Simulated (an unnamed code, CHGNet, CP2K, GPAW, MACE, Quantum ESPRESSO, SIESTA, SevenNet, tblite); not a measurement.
## SIESTA on the unslipped end of a generalised stacking fault on (110) of a KCl-RbCl solid solution (80 atoms): settings against a plane-wave reference

Wanted: SIESTA inputs and outputs for the unslipped end of a generalised stacking fault on (110) of a KCl-RbCl solid solution (80 atoms), checked against a plane-wave reference.

Method: the method is named at each step, in SIESTA 5.4.2.

### Step 1. Set-up

The cell holds 80 atoms: 13 Rb, 40 Cl and 27 K. Its edges and angles: a = 7.339 Å, b = 10.379 Å, c = 26.049 Å, α = 90.0°, β = 90.0°, γ = 90.0°. CsCl-type KCl lattice (a = 3.6697 Å, the value set for the mixture), cell with z along [110], 2 x 2 x 5 periods; the third cell vector is tilted by 0.000 of [001] and lengthened by 0.1 Å, so the stacking has no slip; displaced by a Gaussian of 0.01 Å; 13 of 40 K sites given to Rb at random (lattice constant by Vegard's rule between KCl and RbCl). Then every atom was moved at random, 0.03 Å r.m.s. a Cartesian component. The structure's axis is c.

The yardstick, on the same geometry:

| Item | Value |
| --- | --- |
| method | Kohn-Sham DFT, PBE, SSSP efficiency 1.3.0 pseudopotentials, plane waves (Quantum ESPRESSO 7.5); sssp-pbe-1.3.0-efficiency, cutoffs 45/360 Ry, Γ point |
| r.m.s. force component | 0.1329 eV/Å |
| longest force | 0.5355 eV/Å |
| pressure | 5.386 GPa |
| gap (highest filled to lowest empty level) | 5.506 eV |
| time | 11 min on 4 MPI ranks of Arm Neoverse V1, shared host |
| CPU time | 44 min |

### Step 2. PBE, DZP, shift 0.01 Ry, mesh 300 Ry

Method: Kohn-Sham DFT, PBE, PseudoDojo 0.4.1 norm-conserving pseudopotentials (converted to PSML), numerical atomic orbitals (DZP), diagonalisation.

The .psml files are PseudoDojo norm-conserving potentials that we converted to this format, checked against plane waves on the same files for H, C, O, Si, Ge and Ca alone.

input.fdf

```
SystemLabel cell
NumberOfAtoms 80
NumberOfSpecies 3
%block ChemicalSpeciesLabel
  1 37 Rb
  2 17 Cl
  3 19 K
%endblock ChemicalSpeciesLabel
LatticeConstant 1.0 Ang
%block LatticeVectors
  7.33940 0.00000 0.00000
  0.00000 10.37948 0.00000
  0.00000 0.00000 26.04870
%endblock LatticeVectors
PAO.BasisSize DZP
PAO.EnergyShift 0.01 Ry
XC.Functional GGA
XC.Authors PBE
MeshCutoff 300 Ry
%block kgrid_Monkhorst_Pack
  1 0 0 0.0
  0 1 0 0.0
  0 0 1 0.0
%endblock kgrid_Monkhorst_Pack
SolutionMethod diagon
OccupationFunction FD
ElectronicTemperature 580 K
SCF.Mixer.Method Pulay
SCF.Mixer.Weight 0.05
SCF.Mixer.History 8
SCF.Mix Hamiltonian
MaxSCFIterations 300
SCF.DM.Tolerance 1e-04
SCF.H.Tolerance 1.0e-3 eV
WriteForces T
Write.HirshfeldPop T
Write.VoronoiPop T
Write.DM F
Write.H F
XML.Write F
AtomicCoordinatesFormat Fractional
%block AtomicCoordinatesAndAtomicSpecies
  0.00891 0.00144 0.99525 1
  0.25029 0.00235 0.09832 2
  0.49689 0.00234 0.99422 3
  0.75422 0.99896 0.10024 2
  0.99751 0.50130 0.99457 3
  0.24407 0.49724 0.09801 2
  0.48678 0.50033 0.99545 3
  0.75187 0.49703 0.09887 2
  0.99884 0.24820 0.09803 3
  0.25577 0.24764 0.19917 2
  0.50178 0.24933 0.10085 1
  0.74989 0.24531 0.19777 2
  0.99555 0.99889 0.19860 3
  0.24929 0.00519 0.29729 2
  0.50289 0.00145 0.19986 1
  0.74616 0.99932 0.29859 2
  0.00265 0.74623 0.10231 3
  0.24690 0.75187 0.20035 2
  0.50055 0.75703 0.09943 3
  0.75402 0.75407 0.19954 2
  0.99892 0.50560 0.19889 3
  0.25327 0.50217 0.29930 2
  0.49982 0.50413 0.19785 3
  0.75661 0.50121 0.30148 2
  0.99768 0.24435 0.30212 3
  0.25364 0.25515 0.39737 2
  0.50938 0.25197 0.29976 3
  0.74559 0.25389 0.39940 2
  0.99541 0.99539 0.39800 1
  0.25389 0.00687 0.49807 2
  0.49225 0.00199 0.39857 1
  0.75003 0.99776 0.49759 2
  0.99552 0.75258 0.29833 3
  0.23855 0.75122 0.39851 2
  0.50346 0.74355 0.29953 1
  0.75308 0.75197 0.39739 2
  0.00588 0.50267 0.39928 3
  0.24399 0.50208 0.49646 2
  0.50597 0.49787 0.39910 3
  0.74518 0.49618 0.49619 2
  0.99406 0.24918 0.49824 1
  0.25482 0.24756 0.59815 2
  0.49778 0.25455 0.49664 3
  0.74950 0.25355 0.59647 2
  0.00661 0.99113 0.59758 3
  0.25074 0.00183 0.69787 2
  0.49420 0.00427 0.59727 3
  0.75111 0.99972 0.69737 2
  0.99476 0.74883 0.49836 3
  0.25485 0.75021 0.59693 2
  0.50106 0.75081 0.49869 3
  0.75289 0.75006 0.59904 2
  0.99473 0.49591 0.59630 3
  0.24807 0.49776 0.69521 2
  0.50280 0.49942 0.59634 1
  0.75693 0.50166 0.69697 2
[... 20 atom lines left out ...]
  0.99608 0.75138 0.89555 3
  0.25071 0.75200 0.99531 2
  0.50573 0.74768 0.89505 1
  0.75102 0.74888 0.99293 2
%endblock AtomicCoordinatesAndAtomicSpecies
```

Run with:

```bash
$ OMP_NUM_THREADS=1 mpirun -np 2 siesta < input.fdf > output.txt
```

Log:

```text
Version         : 5.4.2
reinit: System Name:
reinit: System Label: cell
initatom: Reading input for the pseudopotentials and atomic orbitals ----------
Species number:   1 Atomic number:   37 Label: Rb
Species number:   2 Atomic number:   17 Label: Cl
Species number:   3 Atomic number:   19 Label: K
Ground state valence configuration (from tables):   5s01  5p00  4d00  4f00
Ground state valence configuration (from tables):   3s02  3p05  3d00  4f00
Ground state valence configuration (from tables):   4s01  4p00  3d00  4f00
---- Processing specs for species: Rb
GGA--PBE XC_GGA_X_PBE--XC_GGA_C_PBE pb
Semicore shell(s) with  8 electrons included in the valence for Rb
---- Processing specs for species: Cl
GGA--PBE XC_GGA_X_PBE--XC_GGA_C_PBE pb
---- Processing specs for species: K
GGA--PBE XC_GGA_X_PBE--XC_GGA_C_PBE pb
Semicore shell(s) with  8 electrons included in the valence for K
Semicore shell(s): 4s 4p
Fallback to non-perturbative polarization scheme for Rb
Please see the manual if this is not desired in principle
Semicore shell(s): 3s 3p
Fallback to non-perturbative polarization scheme for K
Please see the manual if this is not desired in principle
Cl pseudopotential only contains V_ls up to l=2 -- lmxkb reset.
Using PAO.SplitTailNorm
%block ChemicalSpeciesLabel
    1   37 Rb                      # Species index, atomic number, species label
    2   17 Cl                      # Species index, atomic number, species label
    3   19 K                       # Species index, atomic number, species label
%endblock ChemicalSpeciesLabel
%block PAO.Basis                 # Define Basis set
Rb                    4                    # Species label, number of l-shells
 n=4   0   1                         # n, l, Nzeta
   3.767
   1.000
 n=5   0   2                         # n, l, Nzeta
  10.297      7.969
   1.000      1.000
 n=4   1   1                         # n, l, Nzeta
   4.520
[...]
Cl                    2                    # Species label, number of l-shells
[...]
4.114      2.819
[...]
n=3   1   2 P   1                   # n, l, Nzeta, Polarization, NzetaPol
[...]
K                     4                    # Species label, number of l-shells
[...]
10.012      7.726
   1.000      1.000
 n=3   1   1                         # n, l, Nzeta
[...]
n=4   1   1                         # n, l, Nzeta
  10.012
   1.000
%endblock PAO.Basis
coor:   Atomic-coordinates input format  =     Fractional
siesta: System type = bulk
initatomlists: Number of atoms, orbitals, and projectors:     80   880  1440
siesta: ******************** Simulation parameters ****************************
Total number of electrons:   640.000000
Total ionic charge:   640.000000
 Kpoints in:            1 . Kpoints trimmed:            1
siesta: k-grid: Number of k-points = 1
siesta: k-points from Monkhorst-Pack grid
siesta: k-cutoff (effective) =     3.670 Ang
siesta: k-point supercell and displacements
siesta: k-grid:     1     0     0      0.000
siesta: k-grid:     0     1     0      0.000
siesta: k-grid:     0     0     1      0.000
                     ====================================
                        Single-point calculation
                     ====================================
outcell: Unit cell vectors (Ang):
        7.339400    0.000000    0.000000
        0.000000   10.379480    0.000000
        0.000000    0.000000   26.048700
outcell: Cell vector modules (Ang)   :    7.339400   10.379480   26.048700
outcell: Cell angles (23,13,12) (deg):     90.0000     90.0000     90.0000
outcell: Cell volume (Ang**3)        :   1984.3680
Gamma-point calculation with interaction between periodic images
Some features might not work optimally:
e.g. DM initialization from atomic data
Gamma-point calculation with interaction between periodic images
Some features might not work optimally:
e.g. DM initialization from atomic data
new_DM -- step:     1
Initializing Density Matrix...
Attempting to read DM from file... Failed...
DM filled with atomic data:
InitMesh: MESH = 80 x 120 x 288 = 2764800
InitMesh: Mesh cutoff (required, used) =   300.000   328.368 Ry
stepf: Fermi-Dirac step function
        iscf     Eharris(eV)        E_KS(eV)     FreeEng(eV)     dDmax    Ef(eV) dHmax(eV)
   scf:    1   -49532.793847   -49586.258320   -49586.258320  0.527372 -4.671091  3.270942
   scf:    2   -49589.296067   -49587.792341   -49587.792341  0.014484 -4.823952  3.015592
   scf:    3   -49599.610436   -49595.253940   -49595.253940  0.139224 -4.374698  0.552085
[...]
mix: Pulay -- inversion failed, > SVD [rank/size] 5 / 6
[...]
mix: Pulay -- inversion failed, > SVD [rank/size] 5 / 7
[...]
scf:   10   -49595.457681   -49595.457645   -49595.457645  0.000664 -4.765795  0.000931
   scf:   11   -49595.457645   -49595.457645   -49595.457645  0.000049 -4.765369  0.000221
SCF Convergence by DM+H criterion
max |DM_out - DM_in|         :     0.0000489585
max |H_out - H_in|      (eV) :     0.0002212032
SCF cycle converged after 11 iterations
Using DM_out to compute the final energy and forces
siesta: E_KS(eV) =           -49595.4576
siesta: E_KS - E_eggbox =    -49595.4576
siesta: Atomic forces (eV/Ang):
     1   -0.202783   -0.071333    0.133252
     2   -0.063121   -0.184773   -0.065096
     3    0.131491   -0.018505    0.000826
[...]
79   -0.155756    0.001683    0.067727
    80   -0.000156   -0.054212    0.391588
----------------------------------------
   Tot   -0.003311    0.001419   -0.001138
----------------------------------------
   Max    0.391588
   Res    0.131638    sqrt( Sum f_i^2 / 3N )
----------------------------------------
   Max    0.391588    constrained
Stress tensor Voigt[x,y,z,yz,xz,xy] (kbar):      -60.22      -44.26      -35.51        0.11       -0.30       -0.03
(Free)E + p*V (eV/cell)   -49537.6654
Target enthalpy (eV/cell)   -49595.4576
siesta: Program's energy decomposition (eV):
siesta: Ebs     =    -10575.171402
siesta: Eions   =     83158.479811
siesta: Ena     =     23739.587540
siesta: Ekin    =     16412.423495
siesta: Enl     =      5177.762571
siesta: DEna    =       410.683398
siesta: DUscf   =        13.364185
siesta: Ex      =    -11303.887780
siesta: Ec      =      -886.911242
siesta: Exc     =    -12190.799022
siesta: Eharris =    -49595.457645
siesta: Etot    =    -49595.457645
siesta: FreeEng =    -49595.457645
siesta: Final energy (eV):
siesta:  Band Struct. =  -10575.171402
siesta:       Kinetic =   16412.423495
siesta:       Hartree =    7880.212000
siesta:         Exch. =  -11303.887780
siesta:         Corr. =    -886.911242
siesta:   Exch.-corr. =  -12190.799022
siesta:  Ion-electron =  -32120.888606
siesta:       Ion-ion =  -29576.405512
siesta:         Total =  -49595.457645
siesta:         Fermi =      -4.765369
siesta: Stress tensor (static) (eV/Ang**3):
siesta:    -0.037584   -0.000020   -0.000190
siesta:    -0.000020   -0.027622    0.000066
siesta:    -0.000190    0.000066   -0.022165
siesta: Cell volume =       1984.367968 Ang**3
siesta: Pressure (static):
siesta:                Solid            Molecule  Units
siesta:           0.00031720          0.00024494  Ry/Bohr**3
siesta:           0.02912377          0.02248909  eV/Ang**3
siesta:          46.66142642         36.03149379  kBar
    Orbital volume contribution        =          94.622569 eV
    (Free)E + p_basis*V_orbitals       =      -49500.835077 eV
    (Free)Eharris+ p_basis*V_orbitals  =      -49500.835077 eV
Hirshfeld Atomic Populations:
Atom #   charge [q] valence [e]  Species
     1     0.244206    8.755794  Rb
     2    -0.226307    7.226307  Cl
     3     0.220362    8.779638  K
     4    -0.227843    7.227843  Cl
     5     0.212982    8.787018  K
     6    -0.218472    7.218472  Cl
     7     0.216658    8.783342  K
[...]
11     0.239912    8.760088  Rb
[...]
15     0.235990    8.764010  Rb
[...]
--------------------
 Total     0.000000
Voronoi Atomic Populations:
Atom #   charge [q] valence [e]  Species
[...]
71     0.291082    8.708918  Rb
[...]
75     0.258899    8.741101  K
[...]
77     0.264601    8.735399  K
    78    -0.265917    7.265917  Cl
    79     0.277031    8.722969  Rb
    80    -0.271453    7.271453  Cl
--------------------
 Total    -0.000000
```

Banners, paths, timers and routine set-up lines are dropped from the logs unmarked, and long logs keep their key lines alone; longer cuts are marked.

Numbers from this run, and their distance from the reference:

- r.m.s. force component: 0.1316 eV/Å
- r.m.s. difference of force components: 33.01 meV/Å
- longest difference of force vectors: 157.8 meV/Å
- force difference over r.m.s. force: 24.84 %
- slope of forces against the reference's: 0.9597
- correlation of force components: 0.9689
- gap (highest filled to lowest empty level): 5.352 eV
- gap difference: -0.1539 eV
- pressure: 4.666 GPa
- pressure difference: -0.7199 GPa

Length of the force difference by element (eV/Å):

```
element  atoms   mean   most
     Cl     40  0.015  0.029
      K     27  0.078   0.16
     Rb     13  0.058  0.092
```

Levels nearest the highest filled one (eV from it): -0.15, -0.13, -0.12, -0.12, -0.12, -0.11, -0.10, -0.09, -0.08, -0.08, -0.03, 0.00, 5.35, 5.84, 5.96, 6.88, 6.94, 6.96, 6.99, 7.05, 7.05, 7.12, 7.48, 7.52.

A closer look about Cl12, which bears the longest force: 9 atoms, nearest first, numbered in the order of the input, with positions taken from that point.

```
atom      x      y      z  distance (Å)  bonds  Hirshfeld charge (e)      Fx      Fy  Fz (eV/Å)
Cl12   0.00   0.00   0.00          0.00      8                 -0.22   0.325   0.332      0.270
Rb11  -1.82   0.04  -2.52          3.11      8                  0.24  -0.004   0.037     -0.255
Rb15  -1.81  -2.53   0.05          3.11      8                  0.24  -0.182  -0.077      0.010
 K13   1.80  -2.56   0.02          3.13      8                  0.21   0.156   0.127     -0.026
  K9   1.83   0.03  -2.60          3.18      8                  0.21   0.023   0.044     -0.055
 K27  -1.77   0.07   2.66          3.19      8                  0.21  -0.111   0.178     -0.175
 K23  -1.84   2.69   0.00          3.25      8                  0.23  -0.039  -0.127     -0.022
 K21   1.83   2.70   0.03          3.26      8                  0.22   0.050  -0.273      0.126
 K25   1.82  -0.01   2.72          3.27      8                  0.21   0.113   0.129     -0.164
```

Forces lie 25 % from the reference's.

### Step 3. Outcome

| Quantity | Value |
| --- | --- |
| force difference from the reference | SIESTA PBE, DZP, shift 0.01 Ry, mesh 300 Ry, 25 % |

What this shows: The PBE run in local orbitals differs by 25 % (SIESTA PBE, DZP, shift 0.01 Ry, mesh 300 Ry); basis, grid and potentials can all enter. At the same functional, the gap of SIESTA PBE, DZP, shift 0.01 Ry, mesh 300 Ry lies 0.15 eV below the reference's 5.51 eV. These are spacings on the run's k-points, which needn't hold the band edges. The reference's pressure holds the uncorrected Pulay stress of its 45 Ry basis, so small pressure differences, and their order, may be the reference's own error. The host structure and its lattice constant were typed by rule, without a check against the phase diagram. The reference's pressure of 5.4 GPa says that the cell would expand at this level of theory. The electronic-structure runs sample only Γ, in a cell whose shortest periodic width is 7 Å.

[Also dropped from logs without a mark: logging warnings of Python, and SIESTA's first energy breakdown and zero terms.]

[Logs are printed without paths, hosts, clocks, repeated set-up lines and the standing remarks that a program may print on its own settings, such as how far it seeks lower states.]

[Hosts, paths, dates, database ids (printed as entryN), source tags and the programs' standing remarks are cut or masked in the printed files.]
